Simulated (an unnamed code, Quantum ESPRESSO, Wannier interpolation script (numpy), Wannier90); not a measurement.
## honeycomb GaP sheet capped with H on both sides: spin Hall conductivity from Wannier functions

Aim: the intrinsic spin Hall conductivity of honeycomb GaP sheet capped with H on both sides and its change with filling.

Calculated with the unnamed code; PBE, plane waves, spinors with spin–orbit coupling; Wannier interpolation.

### 1. Starting point

The cell holds 4 atoms: 1 Ga, 1 P and 2 H. Its edges and angles: a = 4.019 Å, b = 4.019 Å, c = 16.510 Å, α = 90.0°, β = 90.0°, γ = 120.0°. own sheet built from covalent radii, 13 A of vacuum; start for a relaxation. Vacuum lies along c.

 

### 2. Coarse relaxation

The built sheet is only a guess, so atoms and in-plane cell are relaxed first, cheaply: no spin–orbit coupling and a coarse mesh. The height of the cell is held.

Input file input.yaml:

```yaml
crystal:
  lattice:
    - [4.019224, 0.0, 0.0]
    - [-2.009612, 3.48075, 0.0]
    - [0.0, 0.0, 16.51]
  atoms:
    - { symbol: Ga, position: [0.33333333, 0.66666667, 0.51589945] }
    - { symbol: P, position: [0.66666667, 0.33333333, 0.47955784] }
    - { symbol: H, position: [0.33333333, 0.66666667, 0.60857056] }
    - { symbol: H, position: [0.66666667, 0.33333333, 0.39597214] }
kpoints:
  mp_grid: { grid: [5, 5, 1] }
scf:
  occupations: { method: fermi_dirac, width: 0.05 }
  max_iter: 100
  lower_state_search: "off"
hamiltonian:
  xc: pbe
  pseudopotentials: { kind: paw, paw: { folder: soft_1 } }
relax:
  adjacent_minimum: "off"
  f_tol: 0.05
  max_steps: 40
  cell: { fix: [c, alpha, beta] }
```

The run is started by

```bash
$ dft run input.yaml --threads 4 --pin off --max-ram 10240MiB --backend cpu --events-out ev --progress --plain --runs-dir out
```

Numbers of over 12 decimals in the logs are rounded to 6 here.

Output:

```text
Engine: dft, aarch64-unknown-linux-gnu
Pseudopotentials: kind: paw
Pseudopotential: Ga, paw, valence charge 13, recommended cutoff 420 eV (normal), soft_1/Ga.paw
Pseudopotential: P, paw, valence charge 5, recommended cutoff 420 eV (normal), soft_1/P.paw
Pseudopotential: H, paw, valence charge 1, recommended cutoff 420 eV (normal), soft_1/H.paw
Functional definition: PBE
  parameter kappa = 0.804
[...]
F+E_penalty+E_count = -4570.84003364 eV   max|allowed force component| = 6.107e-3 eV/Å   (the final SCF, on the basis selected at the relaxed cell)
  cell:  # Å, volume = 219.0019 Å³
    - [3.913678, 0, 0]
    - [-1.956839, 3.389344, 0]
    - [0, 0, 16.51]
  atoms:
    - { symbol: Ga, position: [0.333333, 0.666667, 0.521243] }
    - { symbol: P, position: [0.666667, 0.333333, 0.474584] }
    - { symbol: H, position: [0.333333, 0.666667, 0.615746] }
    - { symbol: H, position: [0.666667, 0.333333, 0.388427] }
[key lines of the parts left out:]
SCF converged after 7 iterations
Free energy (F): -4570.840034 eV
Fermi energy:    -1.881873 eV
P = ⅓ Tr σ = -0.0093 GPa (-0.093 kbar)
```

It took 6.5 s on 4 threads of Arm Neoverse V1, shared host; peak memory 0.44 GiB; 12 s of CPU time.

Relaxation path:

| step | energy less that of the first step (eV) | largest force component (eV/Å) | pressure (GPa) | volume (Å³) |
| --- | --- | --- | --- | --- |
| 1 | 0.0000 | 1.0325 | 0.36 | 230.97 |
| 2 | -0.0851 | 0.9833 | -0.37 | 220.28 |
| 3 | -0.1219 | 0.1872 | -0.10 | 221.64 |
| 4 | -0.1244 | 0.0294 | -0.05 | 220.01 |
| 5 | -0.1248 | 0.0066 | -0.01 | 219.00 |
| 6* | -0.1235 | 0.0061 | -0.01 | 219.00 |

Relaxation steps marked * repeat the geometry before them on a plane-wave basis chosen anew for their cell, so energy and pressure can jump there.

The run keeps the 6 symmetry operations that it works with, so distortions that break them were not tested.

| cell as run | before | after | change |
| --- | --- | --- | --- |
| a (Å) | 4.019 | 3.914 | -2.6 % |
| b (Å) | 4.019 | 3.914 | -2.6 % |

The atoms that moved most (Å, along periodic axes as changes of fractional coordinates times the final cell, across vacuum about the mean position):

| atom | dx | dy | dz | length |
| --- | --- | --- | --- | --- |
| H4 | 0.000 | 0.000 | -0.125 | 0.125 |
| H3 | 0.000 | 0.000 | 0.118 | 0.118 |
| Ga1 | 0.000 | 0.000 | 0.088 | 0.088 |
| P2 | 0.000 | 0.000 | -0.082 | 0.082 |

The relaxed structure:

```cif
data_structure
_symmetry_space_group_name_H-M 'P 1'
_symmetry_Int_Tables_number 1
_cell_length_a 3.9137
_cell_length_b 3.9137
_cell_length_c 16.5100
_cell_angle_alpha 90.000
_cell_angle_beta 90.000
_cell_angle_gamma 120.000
_cell_volume 219.00
loop_
_atom_site_label
_atom_site_type_symbol
_atom_site_fract_x
_atom_site_fract_y
_atom_site_fract_z
_atom_site_occupancy
Ga1 Ga 0.33333 0.66667 0.52124 1
P2 P 0.66667 0.33333 0.47458 1
H3 H 0.33333 0.66667 0.61575 1
H4 H 0.66667 0.33333 0.38843 1
```

### 3. Relaxation

A finer mesh and a tighter force limit carry the relaxation on; a new start also renews the basis for the changed cell.

input.yaml, the sections that differ from step 2:

```yaml
crystal:
  lattice:
    - [3.913677672, 0.0, 0.0]
    - [-1.956838836, 3.3893442861, 0.0]
    - [0.0, 0.0, 16.51]
  atoms:
    - { symbol: Ga, position: [0.3333333333, 0.6666666667, 0.5212431343] }
    - { symbol: P, position: [0.6666666667, 0.3333333333, 0.4745843376] }
    - { symbol: H, position: [0.3333333333, 0.6666666667, 0.6157455857] }
    - { symbol: H, position: [0.6666666667, 0.3333333333, 0.3884269323] }
kpoints:
  mp_grid: { grid: [7, 7, 1] }
relax:
  adjacent_minimum: "off"
  f_tol: 0.01
  max_steps: 60
  cell: { fix: [c, alpha, beta] }
# scf, hamiltonian: as in step 2
```

Output:

```text
[...]
Crystal: 4 atoms, lattice volume = 219.002 Å³
Basis set: ecut = 420 eV, 4339 PW (Γ), exchange–correlation on 54×54×240 points (8 copies of the dense FFT grid, shifted against one another)
Bands: 14, of which v1, the nominal top of the filled ones, is band 10 counted from 1 (9 counted from 0)
Symmetry: 6 space group operations
[...]
k-points: 8 of 49 (time reversal used)
[...]
--- Relaxed structure (1 steps of the walk, 1 accepted, 1 SCFs on fresh bases) ---
[...]
cell:  # Å, volume = 219.0019 Å³
    - [3.913678, 0.0, 0.0]
    - [-1.956839, 3.389344, 0.0]
    - [0.0, 0.0, 16.51]
  atoms:
    - { symbol: Ga, position: [0.333333, 0.666667, 0.5212431343] }
    - { symbol: P, position: [0.666667, 0.333333, 0.4745843376] }
    - { symbol: H, position: [0.333333, 0.666667, 0.6157455857] }
    - { symbol: H, position: [0.666667, 0.333333, 0.3884269323] }
[key lines of the parts left out:]
SCF converged after 7 iterations
Free energy (F): -4570.858162 eV
Fermi energy:    -1.889364 eV
P = ⅓ Tr σ = -0.0251 GPa (-0.251 kbar)
```

Run time: 1.6 s. Hardware: 4 threads; peak memory 0.44 GiB.

Little changed from the start: no atom moved by 0.005 Å and no cell edge by 0.1 %.

### 4. SCF on spinors

A spin Hall current needs spin–orbit coupling here, so the states are spinors from the start. The run fixes the density and the energy scale for the windows of the Wannier step. A path through the zone is solved too, as a test for the model.

Input file input.yaml:

```yaml
crystal:
  lattice:
    - [3.913677672, 0.0, 0.0]
    - [-1.956838836, 3.3893442861, 0.0]
    - [0.0, 0.0, 16.51]
  atoms:
    - { symbol: Ga, position: [0.3333333333, 0.6666666667, 0.5212431343] }
    - { symbol: P, position: [0.6666666667, 0.3333333333, 0.4745843376] }
    - { symbol: H, position: [0.3333333333, 0.6666666667, 0.6157455857] }
    - { symbol: H, position: [0.6666666667, 0.3333333333, 0.3884269323] }
kpoints:
  mp_grid: { grid: [6, 6, 1] }
  band_path:
    path:
      - [0.0, 0.0, 0.0]
      - [0.5, 0.0, 0.0]
      - [0.3333333333, 0.3333333333, 0.0]
      - [0.0, 0.0, 0.0]
    npoints: 15
scf:
  occupations: { method: fermi_dirac, width: 0.05 }
  n_extra_bands: 12
  max_iter: 120
  lower_state_search: "off"
hamiltonian:
  xc: pbe
  pseudopotentials: { kind: paw_fr, paw: { folder: soft_1 } }
magnetization:
  noncollinear: true
  spin_orbit: true
output:
  write_bands: true
  eigenvalues: true
checkpoint:
  write: ck
```

Output:

```text
[...]
non-collinear run that drives no moment, with spin-orbit: no starting moment large enough to seed its density (crystal.atoms[].spin), no starting occupations that ask for one, no magnetisation constraint and no magnetic field, so the semilocal B_xc is pinned to zero
Crystal: 4 atoms, lattice volume = 219.002 Å³
Basis set: ecut = 420 eV, 4339 PW (Γ)
Bands: 32, of which v1, the nominal top of the filled ones, is band 20 counted from 1 (19 counted from 0)
Symmetry: 6 space group operations + 6 with time reversal
[...]
k-points: 7 of 36 (time reversal used)
Projection manifold: j_resolved (fully-relativistic pseudo-atomic orbitals)
[...]
SCF iter   1: F=—  HF=-4571.658974 eV  |F-HF|=—  |Δ(HF+E_count)|=         —  Δρ=3.36e-2  dr2=2.30e0  dr2_m=0.00e0 (ungated)  ethr=3.10e-3  |M|=0.00e0 ∫|m|=0.00e0 μB  |m|>n=0.0e0 m-floor=0.0e0 τ_xc=0.0e0  β_m=0.30  ⟨swp⟩=10.9  Hψ=1629  notcnv=0  defer=2
[...]
SCF iter   9: F=-4570.937262 eV  HF=-4570.937262 eV  |F-HF|=2.52e-9  |Δ(HF+E_count)|=   3.87e-8  Δρ=2.12e-6  dr2=6.03e-9  dr2_m=0.00e0 (ungated)  ethr=5.00e-10  |M|=0.00e0 ∫|m|=0.00e0 μB  |m|>n=0.0e0 m-floor=0.0e0 τ_xc=0.0e0  ⟨swp⟩=13.6  Hψ=1222  notcnv=0
SCF 1 converged in 9 iterations: F = -4570.937262 eV  dr2 = 6.03e-9
[...]
NSCF: frozen V_eff on 46 k-points
SCF converged after 9 iterations
Magnetization: |M| = 0.0000 μB,  M = (+0.0000, +0.0000, +0.0000) μB
Absolute magnetization: 0.0000 μB (∫|m|)
  site 0: m = (+0.0000, +0.0000, +0.0000) μB, |m| = 0.0000 μB  (R = 0.64 Å)
  site 1: m = (+0.0000, +0.0000, +0.0000) μB, |m| = 0.0000 μB  (R = 0.59 Å)
  site 2: m = (+0.0000, +0.0000, +0.0000) μB, |m| = 0.0000 μB  (R = 0.64 Å)
  site 3: m = (+0.0000, +0.0000, +0.0000) μB, |m| = 0.0000 μB  (R = 0.59 Å)
Free energy (F): -4570.937262 eV
[...]
Internal energy: -4570.937262 eV  (E = F + TS)
E sigma→0 (E₀):  -4570.937262 eV
Fermi energy:    -1.883080 eV
[...]
--- Band table (eV; the first three rows and the last of 7) ---
  k-point 0: bands = [... 16 lower, -3.1241, -3.1241, -3.0637, -3.0637, -0.7156, -0.7156, 0.9469, 0.9469, ... 8 higher]
  k-point 1: bands = [... 16 lower, -4.4857, -4.4491, -3.5025, -3.5000, 0.3103, 0.3164, 1.1512, 1.1537, ... 8 higher]
  k-point 2: bands = [... 16 lower, -4.8034, -4.7958, -4.1228, -4.1210, 0.0012, 0.0133, 1.5449, 1.5516, ... 8 higher]
  k-point 6: bands = [... 16 lower, -6.0379, -6.0168, -4.6972, -4.6890, 1.7527, 1.7750, 1.8621, 1.8720, ... 8 higher]
```

Run time: 13 s. Hardware: 4 threads; peak memory 0.84 GiB; 50 s of CPU time.

This step gave:

```yaml
fermi_energy: -1.883 eV
gap_the_smaller_of_mesh_and_path: 2.348 eV
```

The run, held to time reversal, converged; its Fermi energy lies at -1.88 eV on this program's zero.

### 5. Topological invariants

The run restarts from the converged density, follows the filled states over planes of the zone, and reads parities where the symmetry of the state allows it.

Edit input.yaml of step 4 so:

```diff
@@ -12,9 +12,2 @@
   mp_grid: { grid: [6, 6, 1] }
-  band_path:
-    path:
-      - [0.0, 0.0, 0.0]
-      - [0.5, 0.0, 0.0]
-      - [0.3333333333, 0.3333333333, 0.0]
-      - [0.0, 0.0, 0.0]
-    npoints: 15
 scf:
@@ -30,6 +23,5 @@
   spin_orbit: true
+checkpoint:
+  read: ck
 output:
-  write_bands: true
-  eigenvalues: true
-checkpoint:
-  write: ck
+  topological_invariants: true
```

Output:

```text
[...]
Crystal: 4 atoms, lattice volume = 219.002 Å³
Basis set: ecut = 420 eV, 4339 PW (Γ)
Bands: 32, of which v1, the nominal top of the filled ones, is band 20 counted from 1 (19 counted from 0)
Symmetry: 6 space group operations + 6 with time reversal
[...]
k-points: 7 of 36 (time reversal used)
[...]
--- Topological invariants of the lowest 20 bands, as many as the electrons (of this functional, at the state reached) ---
  two sampled axes: the sheet's index is ν = 0
  bands 20 and 21 are separated throughout the plane, as estimated from the states at the SCF's k-points
  smallest direct gap kept (no minimum is searched for): 2.3481 eV, known to 2.3e-4 eV, at k = (0.0000, 0.0000, 0.0000) in reciprocal vectors
  plane       ν
  k3 = 0      0
[key lines of the parts left out:]
Converged-ψ floor refinement (derivative, response, wavefunction or occupation consumer): ⟨swp⟩=6.9  Hψ=1727  notcnv=0
SCF converged after 3 iterations
Magnetization: |M| = 0.0000 μB,  M = (+0.0000, +0.0000, +0.0000) μB
Free energy (F): -4570.937262 eV
Fermi energy:    -1.883079 eV
```

Elapsed: 9.9 s, on 4 threads; peak memory 0.78 GiB.

Planes of the zone:

| normal | place | result |
| --- | --- | --- |
| b3 | centre | ν = 0 |

The Z₂ index is 0: no edge states are protected by time reversal.

### 6. Wannier functions

The dense sums are done on a tight-binding model made from this coarse mesh. The frozen window covers the Fermi energy, where the model has to be best; the outer window reaches high to give the trial orbitals states to project on.

Trial orbitals: Ga 4s, Ga 4p, P 3s, P 3p and H 1s (20 spinor functions). The windows are counted from the Fermi energy of the run before: outer to 11.5 eV above it, frozen to 3.7 eV.

Edit input.yaml of step 5 so:

```diff
@@ -26,2 +26,11 @@
 output:
-  topological_invariants: true
+  wannier:
+    kmesh: [4, 4, 1]
+    projections:
+      - { species: Ga, l: s, shell: 4 }
+      - { species: Ga, l: p, shell: 4 }
+      - { species: P, l: s, shell: 3 }
+      - { species: P, l: p, shell: 3 }
+      - { species: H, l: s, shell: 1 }
+    seedname: w
+    disentanglement: { window: [-14.43, 9.57], frozen_window: [-14.43, 1.81] }
```

Output:

```text
[...]
Crystal: 4 atoms, lattice volume = 219.002 Å³
Basis set: ecut = 420 eV, 4339 PW (Γ)
Bands: 32, of which v1, the nominal top of the filled ones, is band 20 counted from 1 (19 counted from 0)
Symmetry: 6 space group operations + 6 with time reversal
[...]
k-points: 7 of 36 (time reversal used)
Projection manifold: j_resolved (fully-relativistic pseudo-atomic orbitals)
[...]
SCF iter   3: F=-4570.937262 eV  HF=-4570.937262 eV  |F-HF|=1.73e-11  |Δ(HF+E_count)|=   1.54e-9  Δρ=1.21e-6  dr2=2.61e-9  dr2_m=0.00e0 (ungated)  ethr=4.26e-11  |M|=0.00e0 ∫|m|=0.00e0 μB  |m|>n=0.0e0 m-floor=0.0e0 τ_xc=0.0e0  ⟨swp⟩=1.0  Hψ=621  notcnv=0
SCF 1 converged in 3 iterations: F = -4570.937262 eV  dr2 = 2.61e-9
[...]
WARN: eigensolver did not converge in 3 slots of this pass, the one above among them; of largest residual over every band (k=5): 2 band(s) unlocked (lowest unlocked band 30, counted from 0; max residual 1.77e-5 eV among the unlocked bands, 1.77e-5 eV over every band); of lowest unlocked band (k=2): band 30
the Wannier pass solved 6 of the 16 points of its mesh, and has the states at the others by symmetry: states obtained by the crystal's operations at points that were solved too leave a residual of 3.06e-13 eV (read by the count's bands and the next), within 6.67e-6 eV
[...]
SCF converged after 3 iterations
Magnetization: |M| = 0.0000 μB,  M = (+0.0000, +0.0000, +0.0000) μB
Absolute magnetization: 0.0000 μB (∫|m|)
  site 0: m = (+0.0000, +0.0000, +0.0000) μB, |m| = 0.0000 μB  (R = 0.64 Å)
  site 1: m = (+0.0000, +0.0000, +0.0000) μB, |m| = 0.0000 μB  (R = 0.59 Å)
  site 2: m = (+0.0000, +0.0000, +0.0000) μB, |m| = 0.0000 μB  (R = 0.64 Å)
  site 3: m = (+0.0000, +0.0000, +0.0000) μB, |m| = 0.0000 μB  (R = 0.59 Å)
Free energy (F): -4570.937262 eV
[...]
Internal energy: -4570.937262 eV  (E = F + TS)
E sigma→0 (E₀):  -4570.937262 eV
Fermi energy:    -1.883079 eV
[...]
--- Band table (eV; the first three rows and the last of 7) ---
  k-point 0: bands = [... 16 lower, -3.1241, -3.1241, -3.0637, -3.0637, -0.7156, -0.7156, 0.9469, 0.9469, ... 8 higher]
  k-point 1: bands = [... 16 lower, -4.4857, -4.4491, -3.5025, -3.5001, 0.3104, 0.3164, 1.1512, 1.1537, ... 8 higher]
  k-point 2: bands = [... 16 lower, -4.8034, -4.7958, -4.1228, -4.1210, 0.0013, 0.0133, 1.5449, 1.5516, ... 8 higher]
  k-point 6: bands = [... 16 lower, -6.0379, -6.0168, -4.6972, -4.6890, 1.7527, 1.7750, 1.8621, 1.8720, ... 8 higher]
```

Elapsed: 19 s, on 4 threads; peak memory 0.88 GiB.

The run warns that some states missed the solver's threshold; the test on the path below shows whether that reached the model.

The run wrote the overlaps, projections and energies for the next step.

### 7. Berry-phase sums

The spin Berry curvature peaks sharply where spin–orbit coupling splits states near the Fermi energy, so the sum is repeated on finer meshes, and a temperature smooths the occupation step.

A script picks the subspace from the projections, lowers the spread by a short descent, and takes spin and orbital operators from the orthonormalised projections. Pairs of states closer than 0.02 eV are damped in the spin and orbital sums (the key broadening serves the optics alone). Meshes are rounded to multiples of the Wannier mesh, and the results are averaged over the point group, which imposes its zeros and equalities. The tops of the windows are set anew from the energies on the Wannier mesh. The cell holds 16.5 Å along the normal, vacuum included. Logs give S/cm of that cell; tables and results give the sheet's conductance, and components with a current or field along the normal have no meaning.

Input file berry.in:

```
seed = w
model = projections
fermi_energy = -1.88963
temperature = 100
threads = 4
meshes = 48 48 1  104 104 1  156 156 1
reduce_mesh = true
outer_window = -14.43 9.34
frozen_window = -14.43 2.06
subspace_iterations = 15
spread_steps = 150
start = atomic
broadening = 0.05
plane = -0.5 -0.5 -0.0  1 0 0  0 1 0
plane_points = 61
bands_file = bands.tsv
path = 0 0 0  0.5 0 0  0.33333333 0.33333333 0  0 0 0
check_window = 2.67
```

The run is started by

```bash
$ python berry.py berry.in
```

Output:

```text
Wannier interpolation of Berry-phase quantities

 bands 56, functions 20, k-points 16 (4 4 1), neighbours 8
 states in the outer window: 38 to 44; frozen: 14 to 16
 subspace: Omega_I = 35.3366 A^2 after 15 iterations; least singular value of the projections 2.59e-01; spread descent 39 steps; share on the trial orbitals 0.9333
 total spread 45.3451 A^2
   n      centre (A)                     spread (A^2)
   1    0.0000    2.9457    8.5730     2.3914
   2    0.0000    2.9457    8.5730     2.3914
   3    0.0000    2.2525    6.3826     4.1117
   4    0.0000    2.2525    6.3826     4.1117
   5    0.0000    2.4071    8.7517     3.3934
   6    0.0000    2.4071    8.7517     3.3934
[...]
sums are averaged over 12 operations of the point group (6 with time reversal)

 bands on the path within 2.67 eV of the Fermi level: miss against the run's own, r.m.s. 69.9 meV, largest 210 meV (261 levels)
 model ready after 1 s

 anomalous Hall conductivity at the Fermi level (S/cm)
   mesh            T = 0: yz          zx          xy    |  T: yz          zx          xy       seconds   points summed
   48   48    1          0.0         0.0         0.0  |         0.0         0.0         0.0       0.5      2304
  104  104    1          0.0         0.0         0.0  |         0.0         0.0         0.0       0.3      1120
  156  156    1          0.0         0.0         0.0  |         0.0         0.0         0.0       0.5      2352
 mesh 48 48 1: spin Hall z:xy x:yz y:zx      -0.4       0.8       0.6; orbital     -93.8      -7.9    -115.2; Nernst   0.000   0.000   0.000
 mesh 104 104 1: spin Hall z:xy x:yz y:zx      -0.4       0.8       0.6; orbital     -95.9      -8.0    -116.2; Nernst   0.000   0.000   0.000
 mesh 156 156 1: spin Hall z:xy x:yz y:zx      -0.4       0.8       0.6; orbital     -95.9      -8.0    -116.2; Nernst   0.000   0.000   0.000
 largest part removed by the averaging on the shifted mesh 48 48 1 (noise of model and mesh): ahc 0, shc 0, ohc 4

 at the Fermi level, T = 100 K: states below 10.000, density of states 0.000 /eV a cell
[...]
plasma energies xx yy zz (eV):    0.000    0.000    0.000
[...]
spin Hall conductivity ((hbar/e) S/cm); rows current, columns field
   x         0.4        0.0        0.0
             0.0       -0.4        0.8
             0.0       -0.6        0.0
   y         0.0       -0.4       -0.8
            -0.4        0.0        0.0
             0.6        0.0        0.0
   z         0.0       -0.4        0.0
             0.4        0.0        0.0
             0.0        0.0        0.0
 orbital (atom-centred) Hall conductivity ((hbar/e) S/cm); rows current, columns field
   x        31.6        0.0        0.0
             0.0      -31.6       -8.0
             0.0      116.2        0.0
   y         0.0      -31.6        8.0
           -31.6        0.0        0.0
          -116.2        0.0        0.0
   z         0.0      -95.9        0.0
            95.9        0.0        0.0
             0.0        0.0        0.0
[...]
curvature map on 61 x 61 points: largest |Omega| x y z (A^2)        1.0        0.9        1.5

 done after 3 s
```

Run time: 3.1 s. Hardware: 4 threads; peak memory 0.1 GiB.

The model misses the run's bands near the Fermi energy by more than 50 meV r.m.s. or 400 meV, so its sums are not taken as properties.

This step gave:

```yaml
least_singular_value_of_the_projections: 0.2585
miss_along_the_path_near_the_fermi_energy_r_m_s: 0.06995 eV
miss_along_the_path_near_the_fermi_energy_largest: 0.2104 eV
```

### 8. Outcome

* Hall conductivities: none obtained

No Hall value is taken from this chain: the model missed its limits, as told above.

[Logs and program files are shortened in this print: banners, set-up blocks, solver, clock and traceback lines can be left out without a mark of their own.]

[Logs are printed without paths, hosts, clocks, repeated set-up lines and the standing remarks that a program may print on its own settings, such as how far it seeks lower states.]

[Hosts, paths, dates, database ids (printed as entryN), source tags and the programs' standing remarks are cut or masked in the printed files.]

[Where a cell is said to come from a database of computed structures, the database is the Materials Project.]

[Lattice constants of own cells that a recipe calls measured were typed without a cited source.]

[This study's Quantum ESPRESSO runs used version 7.5.]
